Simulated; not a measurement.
# Calculated records

```cif
data_p
_symmetry_space_group_name_H-M 'P 1'
_symmetry_Int_Tables_number 1
_cell_length_a 4.3198
_cell_length_b 3.3063
_cell_length_c 44.9381
_cell_angle_alpha 90.000
_cell_angle_beta 90.000
_cell_angle_gamma 90.000
_cell_volume 641.82
loop_
_atom_site_label
_atom_site_type_symbol
_atom_site_fract_x
_atom_site_fract_y
_atom_site_fract_z
_atom_site_occupancy
P1 P 0.07931 0.00000 0.41947 1
P2 P 0.42259 0.50000 0.41948 1
P3 P 0.92332 0.00000 0.46719 1
P4 P 0.57854 0.50000 0.46721 1
P5 P 0.07668 0.50000 0.53281 1
P6 P 0.42146 0.00000 0.53279 1
P7 P 0.92069 0.50000 0.58053 1
P8 P 0.57741 0.00000 0.58052 1
_calc_subject 'The black phosphorene bilayer (AB) between two gates'
_calc_method 'plane-wave DFT, PBE-D3(BJ), built-in PAW (and 2 further levels or steps)'
_calc_program 'unnamed code'
_calc_settings_of_one_run 'cutoff 420 eV, 16×22×1 k-mesh, Fermi-Dirac occupations, smearing width 0.02585 eV, 2 layers, stack black phosphorene bilayer (AB), gates two, opposite, displacement field 0, distance from the layer to a gate 6 Å'
_calc_cost '9 runs, 15 min in all on 4 threads of Arm Neoverse V2, shared host (the runs of this entry)'
_calc_notes 'The program’s warnings: xc potential rough in thin density.'
_calc_gap_with_uncharged_gates '0.0937 eV'
_calc_electrostatic_distance_between_the_gates '9.90 Å'
_calc_geometric_distance_between_the_gates '19.2 Å'
_calc_gap_at_3p62_v_nm '0.0727 eV'
```

[Logs are printed without paths, hosts, clocks, repeated set-up lines and the standing remarks that a program may print on its own settings, such as how far it seeks lower states.]

[Hosts, paths, dates, database ids (printed as entryN), source tags and the programs' standing remarks are cut or masked in the printed files.]

[Maps of the electrostatic potential energy from the program leave out the sawtooth potential of an applied field or a dipole correction, so their vacuum need not be flat; planar profiles and work functions include it.]
